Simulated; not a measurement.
# Cr(100) / 2 layers MgO / Cr(100) under bias, part 2 of 2

Wanted: I(V), the biased transmission and the potential profile of Cr(100) / 2 layers MgO / Cr(100).

unnamed code; plane-wave DFT, PBE+D3(BJ), PAW files; relaxation of a short slab with its lowest layers held; PAW set soft_1 (the session's first sound run).

So far. Step 2 (Relaxing the junction's middle): One spacing between layers goes from 1.44 Å at the start to 1.13 Å. The largest force component on a free atom ends at 0.0059 eV/Å, under the tolerance of 0.03, after 7 steps.

## 3. Under bias

Bulk layers are now laid under and over the relaxed middle, so that the leads repeat exactly. The density is solved on a 7×7 mesh with one point along the slab's normal, since vacuum closes the cell; the transmission takes a finer 18×18 mesh, because tunnelling weighs small parts of the zone. The current is taken at 300 K, and the energy step of 0.036 eV resolves that Fermi function; the density is filled with the wider smearing of 0.1 eV, which the coarser mesh needs. The outer part of each lead acts as a reservoir.

This step: plane-wave DFT, PBE, PAW files; density and current solved under bias between two reservoirs (Landauer), middle relaxed in a short slab, bulk layers laid on; PAW set soft_1.

System of this step: Cr(100) / 2 layers MgO / Cr(100). The cell holds 35 atoms: 31 Cr, 2 O and 2 Mg. Cell: a = 2.884 Å, b = 2.884 Å, c = 61.541 Å, α = 90.0°, β = 90.0°, γ = 90.0°. It derives from MgO and Cr. Regions: left lead, 16 atoms (16 Cr); barrier, 4 atoms (2 O and 2 Mg); right lead, 15 atoms (15 Cr). Vacuum lies along c.

Input file input.yaml:

```yaml
crystal:
  lattice:
    - [2.8839, 0.0, 0.0]
    - [0.0, 2.8839, 0.0]
    - [0.0, 0.0, 61.5411465072]
  atoms:
    - { symbol: Cr, position: [0.5, 0.5, 0.1137450372] }
    - { symbol: Cr, position: [0.0, 0.0, 0.1371757024] }
    - { symbol: Cr, position: [0.5, 0.5, 0.1606063676] }
    - { symbol: Cr, position: [0.0, 0.0, 0.1840370328] }
    - { symbol: Cr, position: [0.5, 0.5, 0.207467698] }
    - { symbol: Cr, position: [0.0, 0.0, 0.2308983632] }
    - { symbol: Cr, position: [0.5, 0.5, 0.2543290284] }
    - { symbol: Cr, position: [0.0, 0.0, 0.2777596936] }
    - { symbol: Cr, position: [0.5, 0.5, 0.3011903588] }
    - { symbol: Cr, position: [0.0, 0.0, 0.324621024] }
    - { symbol: Cr, position: [0.5, 0.5, 0.3480516892] }
    - { symbol: Cr, position: [0.0, 0.0, 0.3714823544] }
    - { symbol: Cr, position: [0.5, 0.5, 0.3949130197] }
    - { symbol: Cr, position: [0.0, 0.0, 0.4183436849] }
    - { symbol: Cr, position: [0.5, 0.5, 0.4423373127] }
    - { symbol: Cr, position: [0.0, 0.0, 0.4620280442] }
    - { symbol: O, position: [0.0, 0.0, 0.4957295071] }
    - { symbol: Mg, position: [0.5, 0.5, 0.4944264887] }
    - { symbol: O, position: [0.5, 0.5, 0.5293734209] }
    - { symbol: Mg, position: [0.0, 0.0, 0.530842693] }
    - { symbol: Cr, position: [0.5, 0.5, 0.5632445064] }
    - { symbol: Cr, position: [0.0, 0.0, 0.5816563151] }
    - { symbol: Cr, position: [0.5, 0.5, 0.6050869803] }
    - { symbol: Cr, position: [0.0, 0.0, 0.6285176456] }
    - { symbol: Cr, position: [0.5, 0.5, 0.6519483108] }
    - { symbol: Cr, position: [0.0, 0.0, 0.675378976] }
    - { symbol: Cr, position: [0.5, 0.5, 0.6988096412] }
    - { symbol: Cr, position: [0.0, 0.0, 0.7222403064] }
    - { symbol: Cr, position: [0.5, 0.5, 0.7456709716] }
    - { symbol: Cr, position: [0.0, 0.0, 0.7691016368] }
    - { symbol: Cr, position: [0.5, 0.5, 0.792532302] }
    - { symbol: Cr, position: [0.0, 0.0, 0.8159629672] }
    - { symbol: Cr, position: [0.5, 0.5, 0.8393936324] }
    - { symbol: Cr, position: [0.0, 0.0, 0.8628242976] }
    - { symbol: Cr, position: [0.5, 0.5, 0.8862549628] }
kpoints:
  mp_grid: { grid: [7, 7, 1] }
hamiltonian:
  xc: pbe
  pseudopotentials: { kind: paw, paw: { folder: soft_1 } }
scf:
  occupations: { method: fermi_dirac, width: 0.1 }
  max_iter: 80
output:
  current_voltage:
    leads: [[5, 7], [28, 30]]
    bias: [0.25, 0.5, 1.0]
    kmesh: [18, 18]
    de: 0.036
    electrode_ends: [15, 20]
  write_potential: true
  write_density: true
  volumetric_format: npy
  elf: true
```

Started as:

```bash
$ dft run input.yaml --threads 4 --pin off --max-ram 15360MiB --backend cpu --events-out ev --progress --plain --runs-dir out
```

Numbers of over 12 decimals in the logs are rounded to 6 here.

The log of the run:

```text
[...]
Crystal: 35 atoms, lattice volume = 511.830 Å³
Basis set: ecut = 420 eV, 9977 PW (Γ)
Bands: 280, of which v1, the nominal top of the filled ones, is band 233 counted from 1 (232 counted from 0)
Symmetry: 8 space group operations
[...]
k-points: 10 of 49
[...]
SCF iter   1: F=—  HF=-109751.315184 eV  |F-HF|=—  |Δ(HF+E_count)|=         —  Δρ=2.25e-1  dr2=1.42e3  ethr=3.10e-3  ⟨swp⟩=6.6  Hψ=12259  notcnv=0
[...]
SCF iter  17: F=-109691.308432 eV  HF=-109691.308432 eV  |F-HF|=4.64e-8  |Δ(HF+E_count)|=   3.89e-8  Δρ=2.50e-6  dr2=6.66e-8  ethr=2.15e-11  ⟨swp⟩=14.5  Hψ=11786  notcnv=0
SCF 1 converged in 17 iterations: F = -109691.308432 eV  dr2 = 6.66e-8
[...]
bias +0 V, iteration  1: dr2 2.07e-2 eV, mean Fermi level 13.5649 eV
bias +0 V, iteration  2: dr2 6.58e-3 eV, mean Fermi level 13.5691 eV
bias +0 V, iteration  3: dr2 1.49e-3 eV, mean Fermi level 13.5669 eV
bias +0 V, iteration  4: dr2 3.12e-4 eV, mean Fermi level 13.5668 eV
bias +0 V, iteration  5: dr2 4.65e-5 eV, mean Fermi level 13.5671 eV
bias +0 V, iteration  6: dr2 2.99e-6 eV, mean Fermi level 13.5672 eV
bias +0 V, iteration  7: dr2 3.60e-7 eV, mean Fermi level 13.5673 eV
bias +0 V, iteration  8: dr2 7.61e-8 eV, mean Fermi level 13.5673 eV
bias +0.25 V, iteration  1: dr2 2.68e2 eV, mean Fermi level 13.5645 eV
bias +0.25 V, iteration  2: dr2 8.62e1 eV, mean Fermi level 13.5661 eV
bias +0.25 V, iteration  3: dr2 1.81e0 eV, mean Fermi level 13.5599 eV
bias +0.25 V, iteration  4: dr2 6.12e-2 eV, mean Fermi level 13.5649 eV
bias +0.25 V, iteration  5: dr2 1.42e-2 eV, mean Fermi level 13.5628 eV
bias +0.25 V, iteration  6: dr2 3.74e-3 eV, mean Fermi level 13.5629 eV
bias +0.25 V, iteration  7: dr2 1.07e-3 eV, mean Fermi level 13.5632 eV
bias +0.25 V, iteration  8: dr2 4.99e-5 eV, mean Fermi level 13.5633 eV
bias +0.25 V, iteration  9: dr2 1.03e-5 eV, mean Fermi level 13.5633 eV
bias +0.25 V, iteration 10: dr2 1.97e-6 eV, mean Fermi level 13.5632 eV
bias +0.25 V, iteration 11: dr2 6.11e-7 eV, mean Fermi level 13.5633 eV
bias +0.25 V, iteration 12: dr2 8.63e-8 eV, mean Fermi level 13.5633 eV
bias +0.5 V, iteration  1: dr2 1.20e-2 eV, mean Fermi level 13.5597 eV
bias +0.5 V, iteration  2: dr2 2.12e-3 eV, mean Fermi level 13.5599 eV
bias +0.5 V, iteration  3: dr2 4.12e-4 eV, mean Fermi level 13.5597 eV
bias +0.5 V, iteration  4: dr2 1.99e-5 eV, mean Fermi level 13.5597 eV
bias +0.5 V, iteration  5: dr2 1.43e-5 eV, mean Fermi level 13.5596 eV
bias +0.5 V, iteration  6: dr2 6.15e-6 eV, mean Fermi level 13.5596 eV
bias +0.5 V, iteration  7: dr2 4.85e-6 eV, mean Fermi level 13.5596 eV
bias +0.5 V, iteration  8: dr2 4.13e-6 eV, mean Fermi level 13.5596 eV
bias +0.5 V, iteration  9: dr2 4.99e-6 eV, mean Fermi level 13.5596 eV
bias +0.5 V, iteration 10: dr2 5.02e-6 eV, mean Fermi level 13.5596 eV
bias +0.5 V, iteration 11: dr2 4.79e-6 eV, mean Fermi level 13.5596 eV
bias +0.5 V, iteration 12: dr2 4.93e-6 eV, mean Fermi level 13.5596 eV
bias +0.5 V, iteration 13: dr2 5.93e-6 eV, mean Fermi level 13.5596 eV
bias +0.5 V, iteration 14: dr2 8.20e-6 eV, mean Fermi level 13.5596 eV
bias +0.5 V, iteration 15: dr2 8.82e-6 eV, mean Fermi level 13.5596 eV
bias +0.5 V, iteration 16: dr2 2.18e-6 eV, mean Fermi level 13.5597 eV
bias +0.5 V, iteration 17: dr2 2.94e-6 eV, mean Fermi level 13.5597 eV
bias +0.5 V, iteration 18: dr2 3.32e-6 eV, mean Fermi level 13.5597 eV
bias +0.5 V, iteration 19: dr2 2.90e-6 eV, mean Fermi level 13.5597 eV
bias +0.5 V, iteration 20: dr2 2.90e-6 eV, mean Fermi level 13.5597 eV
[...]
bias +1 V, iteration  2: dr2 1.60e-1 eV, mean Fermi level 13.5547 eV
bias +1 V, iteration  3: dr2 4.25e-2 eV, mean Fermi level 13.5546 eV
bias +1 V, iteration  4: dr2 2.34e-3 eV, mean Fermi level 13.5549 eV
bias +1 V, iteration  5: dr2 1.53e-3 eV, mean Fermi level 13.5547 eV
bias +1 V, iteration  6: dr2 4.23e-4 eV, mean Fermi level 13.5547 eV
bias +1 V, iteration  7: dr2 1.40e-4 eV, mean Fermi level 13.5547 eV
bias +1 V, iteration  8: dr2 3.11e-5 eV, mean Fermi level 13.5547 eV
bias +1 V, iteration  9: dr2 8.11e-6 eV, mean Fermi level 13.5547 eV
bias +1 V, iteration 10: dr2 2.39e-6 eV, mean Fermi level 13.5547 eV
bias +1 V, iteration 11: dr2 5.91e-7 eV, mean Fermi level 13.5547 eV
bias +1 V, iteration 12: dr2 1.89e-7 eV, mean Fermi level 13.5547 eV
bias +1 V, iteration 13: dr2 6.14e-8 eV, mean Fermi level 13.5547 eV
transmission: 194 of 1870 steps passed
transmission: 374 of 1870 steps passed
[...]
transmission: 1870 of 1870 steps passed
[...]
SCF converged after 17 iterations
Free energy (F): -109691.308432 eV
[...]
Internal energy: -109690.224562 eV  (E = F + TS)
E sigma→0 (E₀):  -109690.766497 eV
Entropy (-TS):   -1.083869 eV (-30.968 meV/atom)
Fermi energy:    13.565841 eV
[...]
--- Band table (eV; the first three rows and the last of 10) ---
  k-point 0: bands = [... 229 lower, 13.2496, 13.2845, 13.3486, 13.3486, 13.3520, 13.3878, 13.3882, 13.4587, ... 43 higher]
  k-point 1: bands = [... 229 lower, 13.4655, 13.4882, 13.5695, 13.5739, 13.5744, 13.6517, 13.6658, 13.6755, ... 43 higher]
  k-point 2: bands = [... 229 lower, 13.3492, 13.4099, 13.4772, 13.6008, 13.6877, 13.7045, 13.7338, 13.8103, ... 43 higher]
  k-point 9: bands = [... 229 lower, 14.1043, 14.2507, 14.2833, 14.3988, 14.4763, 14.4765, 14.4777, 14.4779, ... 43 higher]
--- Current–voltage curve ---
  leads      : [5, 7] from 7.00 to 25.75 and [28, 30] from 35.80 to 54.54 Å, reservoirs outside 18.93 and 42.61
  electrodes : end at 28.43 and 34.66 Å
  density    : 539 bands, filled at a thermal energy of 1.000e-1 eV; current at 300 K
  bias (V)   current (A)   every other point   every other energy   edges, levels   drop (V)   electrons moved   misfit (meV)   iterations
        +0      0.0000e0            0.0000e0             0.0000e0        0.0000e0     +0.000            0.00e0           69.2   8
     +0.25     1.3040e-7           1.5421e-7            1.3063e-7       1.5650e-8     +0.247           2.86e-3           72.2   12
      +0.5     2.8089e-7           3.1411e-7            2.7979e-7       1.3470e-9     +0.495           6.06e-3           73.2   24
        +1     4.6318e-7           4.9371e-7            4.6387e-7       1.0212e-7     +0.986           1.52e-2           69.3   13
  At 0 V the conductance is 4.4559e-7 S, 5.3576e12 S/m².
```

It took 43 min on 4 threads of Arm Neoverse V1, shared host; peak memory 6.5 GiB; 2.8 h of CPU time.

This step gave:

| Quantity | Value |
| --- | --- |
| free energy | -109691.3084 eV |
| energy at zero smearing | -109690.7665 eV |
| Fermi energy | 13.57 eV |
| conductance at 0 V | 5.36e12 S/m² |
| conductance at 0 V per cell | 0.005751 G₀ |
| current at 0.25 V | 1.30e-7 A |
| voltage drop at 0.25 V | 0.2470 V |
| current at 0.5 V | 2.81e-7 A |
| voltage drop at 0.5 V | 0.4951 V |
| current at 1 V | 4.63e-7 A |
| voltage drop at 1 V | 0.9857 V |
| cell area | 8.317 Å² |
| I/V at the lowest positive bias, per cell | 0.006732 G₀ |

Cell area 8.317 Å². Current through one cell, I against bias:

| bias (V) | current through one cell, I (nA) |
| --- | --- |
| 0.000 | 0 |
| 0.250 | 130 |
| 0.500 | 281 |
| 1.000 | 463 |

Curves for up to five of the biases; the window between the two Fermi levels is ±V/2. Table of transmission per spin, zone mean by energy, zero at the mean Fermi level; read off at these points:

| energy (eV) | 0 V | 0.25 V | 0.5 V | 1 V |
| --- | --- | --- | --- | --- |
| -0.792 | - | - | - | 0.0325 |
| -0.720 | - | - | - | 0.0336 |
| -0.648 | - | - | - | 0.0403 |
| -0.612 | - | - | - | 0.0133 |
| -0.540 | - | - | 0.0187 | 0.00993 |
| -0.468 | - | - | 0.0169 | 0.00782 |
| -0.396 | - | 0.0229 | 0.0141 | 0.00676 |
| -0.360 | - | 0.0180 | 0.0101 | 0.00549 |
| -0.288 | 0.0711 | 0.0162 | 0.0101 | 0.00524 |
| -0.252 | 0.0756 | 0.0171 | 0.00825 | 0.00538 |
| -0.216 | 0.0298 | 0.0180 | 0.00832 | 0.00552 |
| -0.144 | 0.0330 | 0.00934 | 0.0136 | 0.00570 |
| -0.108 | 0.00981 | 0.00889 | 0.00835 | 0.00517 |
| -0.036 | 0.00521 | 0.00695 | 0.0172 | 0.00529 |
| 0.000 | 0.00540 | 0.00450 | 0.00664 | 0.00505 |
| 0.036 | 0.00527 | 0.00394 | 0.0127 | 0.00467 |
| 0.108 | 0.00411 | 0.00380 | 0.00378 | 0.00625 |
| 0.144 | 0.00404 | 0.00376 | 0.00372 | 0.00620 |
| 0.216 | 0.00357 | 0.00341 | 0.00349 | 0.0126 |
| 0.288 | 0.00332 | 0.00341 | 0.00263 | 0.00678 |
| 0.360 | - | 0.00312 | 0.00210 | 0.00297 |
| 0.396 | - | 0.00258 | 0.00192 | 0.00165 |
| 0.468 | - | - | 0.00177 | 0.00130 |
| 0.540 | - | - | 0.00173 | 0.00145 |
| 0.612 | - | - | - | 0.00381 |
| 0.648 | - | - | - | 0.00171 |
| 0.720 | - | - | - | 0.00505 |
| 0.792 | - | - | - | 0.00910 |

The open channels of the leads at 0 V, zone mean by energy, zero at the Fermi level:

| energy (eV) | channels left | channels right |
| --- | --- | --- |
| -0.288 | 1.19 | 1.22 |
| -0.252 | 1.22 | 1.22 |
| -0.216 | 1.19 | 1.22 |
| -0.180 | 1.23 | 1.19 |
| -0.144 | 1.23 | 1.23 |
| -0.108 | 1.31 | 1.30 |
| -0.072 | 1.43 | 1.40 |
| -0.036 | 1.34 | 1.41 |
| 0.000 | 1.29 | 1.31 |
| 0.036 | 1.34 | 1.29 |
| 0.072 | 1.33 | 1.36 |
| 0.108 | 1.33 | 1.38 |
| 0.144 | 1.34 | 1.34 |
| 0.180 | 1.28 | 1.35 |
| 0.216 | 1.55 | 1.55 |
| 0.252 | 1.60 | 1.60 |
| 0.288 | 1.71 | 1.62 |

Table of Hartree potential energy less that at 0 V, planar mean by z:

| z (Å) | 0.25 V (eV) | 0.5 V (eV) | 1 V (eV) |
| --- | --- | --- | --- |
| 2.5 | 0.0591 | 0.119 | 0.241 |
| 5.0 | 0.116 | 0.232 | 0.468 |
| 7.5 | 0.121 | 0.242 | 0.487 |
| 10.0 | 0.121 | 0.243 | 0.488 |
| 12.5 | 0.121 | 0.242 | 0.486 |
| 15.0 | 0.120 | 0.242 | 0.485 |
| 17.5 | 0.120 | 0.241 | 0.481 |
| 20.0 | 0.120 | 0.242 | 0.480 |
| 22.5 | 0.119 | 0.241 | 0.480 |
| 25.0 | 0.116 | 0.234 | 0.478 |
| 27.5 | 0.111 | 0.227 | 0.483 |
| 30.0 | 0.0632 | 0.130 | 0.301 |
| 32.5 | -0.0394 | -0.0814 | -0.236 |
| 35.0 | -0.111 | -0.227 | -0.507 |
| 37.5 | -0.122 | -0.247 | -0.506 |
| 40.0 | -0.126 | -0.253 | -0.506 |
| 42.5 | -0.127 | -0.254 | -0.505 |
| 45.0 | -0.127 | -0.254 | -0.506 |
| 47.5 | -0.128 | -0.256 | -0.510 |
| 50.0 | -0.129 | -0.258 | -0.512 |
| 52.5 | -0.129 | -0.258 | -0.513 |
| 55.0 | -0.130 | -0.259 | -0.516 |
| 57.5 | -0.106 | -0.212 | -0.419 |
| 60.0 | -0.0441 | -0.0876 | -0.171 |

Valence density in the ca plane at fractional y = 0.500, with atoms of Cr and Mg and O within 0.2 Å of it. It is the smooth field of the valence electrons, not physical close to the nuclei.

Ten steps, logarithmic in the rise over the least value, from '0' (0 e/Å³) to '9' (21 e/Å³), each cell a mean:
```
11111111111111111111100000000011000111111111
33111123331111233321100011000233211233211123
76311147763111477631100267401356422577421257
98411158984111589841100599712577523799621379
97411158873111589731100489612467523688521368
64211135542111256421100144201244311455321235
21111112211111112211100000000111100122211112
11111111111111111111100000000000000111111111
```
Columns run along c (16.0 Å, from fractional 0.35 to 0.61 of the cell), rows up along a (2.9 Å). Atoms in or near the plane, at fractional coordinates: Cr at (0.39, 0.50), Cr at (0.44, 0.50), Mg at (0.49, 0.50), O at (0.53, 0.50), Cr at (0.56, 0.50), Cr at (0.61, 0.50).

Electrostatic potential energy in the ca plane at fractional y = 0.500, with atoms of Cr and Mg and O within 0.2 Å of it. With pseudopotentials it is smooth inside the atoms' cores, unlike the true potential.

Values in eV, 5 rows by 16 columns, each cell a mean:
```
 14  10  10  14  10  10  14  11  10  13  13  12   8  13  10  10
 13  -9 -11  13 -11  -8  14  -3 -14   7  -9   2 -17   8 -11  -9
 11 -13 -14  12 -14 -12  14 -11 -23   0 -23  -4 -15   3 -13 -12
 13  -3  -4  14  -5  -2  14   3  -5  11   2   6 -11  10  -4  -3
 14  13  13  14  13  13  14  13  12  14  13  14  12  14  13  13
```
Columns run along c (16.0 Å, from fractional 0.37 to 0.63 of the cell; values clipped at the 3rd and 97th percentile), rows up along a (2.9 Å). Atoms in or near the plane, at fractional coordinates: Cr at (0.39, 0.50), Cr at (0.44, 0.50), Mg at (0.49, 0.50), O at (0.53, 0.50), Cr at (0.56, 0.50), Cr at (0.61, 0.50).

ELF in the ca plane at fractional y = 0.500, with atoms of Cr and Mg and O within 0.2 Å of it. It is the smooth field of the valence electrons, not physical close to the nuclei.

Values, 5 rows by 16 columns, each cell a mean:
```
0.44 0.29 0.28 0.43 0.25 0.32 0.43 0.12 0.05 0.20 0.39 0.18 0.25 0.43 0.26 0.30
0.34 0.36 0.39 0.35 0.40 0.36 0.48 0.17 0.19 0.53 0.76 0.28 0.51 0.32 0.39 0.36
0.26 0.50 0.54 0.27 0.56 0.47 0.44 0.20 0.21 0.58 0.61 0.38 0.76 0.25 0.56 0.51
0.40 0.28 0.28 0.40 0.28 0.28 0.48 0.13 0.12 0.45 0.74 0.21 0.34 0.37 0.28 0.28
0.42 0.38 0.37 0.41 0.34 0.39 0.40 0.13 0.07 0.11 0.20 0.22 0.35 0.43 0.34 0.38
```
Columns run along c (16.0 Å, from fractional 0.37 to 0.63 of the cell), rows up along a (2.9 Å). Atoms in or near the plane, at fractional coordinates: Cr at (0.39, 0.50), Cr at (0.44, 0.50), Mg at (0.49, 0.50), O at (0.53, 0.50), Cr at (0.56, 0.50), Cr at (0.61, 0.50).

The biased cycles converged, and the potential of a lead differs from one period to the next by at most 73 meV, more than the few hundredths of an eV wanted.

By hand: at 1 V the transmission averages 0.00550 per spin between −V/2 and V/2, so I ≈ G0 T V = 7.748×10⁻⁵ S × 0.00550 × 1 V = 4.3e-7 A, against 4.6e-7 A from the program's sum. The plain mean is rough: it gives the window sharp edges and knows nothing of levels between the steps.

## 4. Differences of the sweep

This step: plane-wave DFT, PBE, PAW files; density and current solved under bias between two reservoirs (Landauer), differences of the sweep; PAW set soft_1.

Table of dI/dV by differences by bias:

| bias (V) | dI/dV by differences (G0 a cell) |
| --- | --- |
| 0.125 | 0.00673 |
| 0.375 | 0.00777 |
| 0.750 | 0.00471 |

## 5. What came out

* conductance at 0 V: 5.4e12 S/m²
* current density at 0.25 V: 1.57e12 A/m²
* current density at 0.5 V: 3.38e12 A/m²
* current density at 1 V: 5.57e12 A/m²
* voltage drop at 1 V: 0.986 V

The junction passes 5.6e12 A/m² at 1 V and has a conductance of 5.4e12 S/m² at 0 V. With 0.0058 G0 per surface cell the junction is in the tunnelling regime. 98.6 % of the bias falls between the cuts in the two leads at 1 V, the rest at the reservoirs. I/V changes by a factor of 0.89 from 0.25 to 1 V: the curve is uneven, with I/V off by more between them. The leads' potential fails to repeat by up to 73 meV, more than the few hundredths of an eV wanted. The program's estimate of what unresolved edges and levels may hide is 0.22 times the current at worst; it passes a fifth at 1 V, so those currents, and ratios taken from them, are uncertain by as much. On every other k-point the current differs by up to 18 % (at 0.25 V), so the mesh isn't converged. A semilocal functional makes the barrier's gap too small, which is expected to leave the current too high. The runs have no spin polarisation, although Cr can order magnetically, which would change the channels. The MgO is strained by -3.2 % in plane.

[Logs are printed without paths, hosts, clocks, repeated set-up lines and the standing remarks that a program may print on its own settings, such as how far it seeks lower states.]

[Hosts, paths, dates, database ids (printed as entryN), source tags and the programs' standing remarks are cut or masked in the printed files.]
